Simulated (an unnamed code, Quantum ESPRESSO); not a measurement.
Computed results, one entry a study.

Evanescent states of BeS, zinc blende type, lattice constant set to 4.967 Å. The structure is cubic, space group F-43m (No. 216). Conventional cell: a = 4.967 Å, b = 4.967 Å, c = 4.967 Å, α = 90.00°, β = 90.00°, γ = 90.00°. Nearest to Be lie 4 S at 2.15 Å. Nearest to S lie 4 Be at 2.15 Å. Farther neighbours and most contacts between anions are not listed. The calculation used plane-wave DFT, PBE, GBRV ultrasoft pseudopotentials (and 2 further levels or steps) in Quantum ESPRESSO 7.5 and the unnamed code, with cutoff 40 Ry, fixed occupations, nbnd 14, SCF threshold 1.00e-9 Ry, gbrv-pbe-1.5 potentials, 8×8×6 k-mesh in one of its runs. The gap on the SCF mesh is 3.26 eV. The smallest κ at mid-gap among the four k points, at the zone centre is 0.301 Å⁻¹. The peak of the smallest κ in the stop band at the zone centre is 0.323 Å⁻¹. The peak of the smallest κ in the stop band at (1/4, 0) is 0.384 Å⁻¹. The energy of the peak at the zone centre, over the highest filled level is 2.56 eV and the peak at the zone centre by the unnamed code is 0.322 Å⁻¹. With a gap of 3.26 eV on the mesh, the smallest κ at mid-gap among the four k points, at the zone centre is 0.301 Å⁻¹ (PBE, GBRV ultrasoft). For a barrier with the Fermi level at mid-gap the slowest state found, at the zone centre, loses a factor of ten in probability every 3.8 Å or so. The structure was built from a prototype and need not be the compound's stable phase. A semilocal gap is too small, often by a third to a half and by more in narrow-gap crystals, so real barriers decay faster.

Wall times in the study that this comes from, which may hold more runs than are used here (PBE, BeS, 4 atoms), on shared hosts:

| program | run | k-mesh | cutoff | hardware | runs | wall time |
| --- | --- | --- | --- | --- | --- | --- |
| unnamed code | SCF and transmission | 8×8×6 | 420 eV | 2 threads of Arm Neoverse V2 | 1 | 9 s |

Each time is that of one step. Some steps read the files of earlier runs, which need not all be listed here.

[Hosts, paths, dates, database ids (printed as entryN), source tags and the programs' standing remarks are cut or masked in the printed files.]

[Maps of the electrostatic potential energy from the unnamed code leave out the sawtooth potential of an applied field or a dipole correction, so their vacuum need not be flat; planar profiles and work functions include it.]
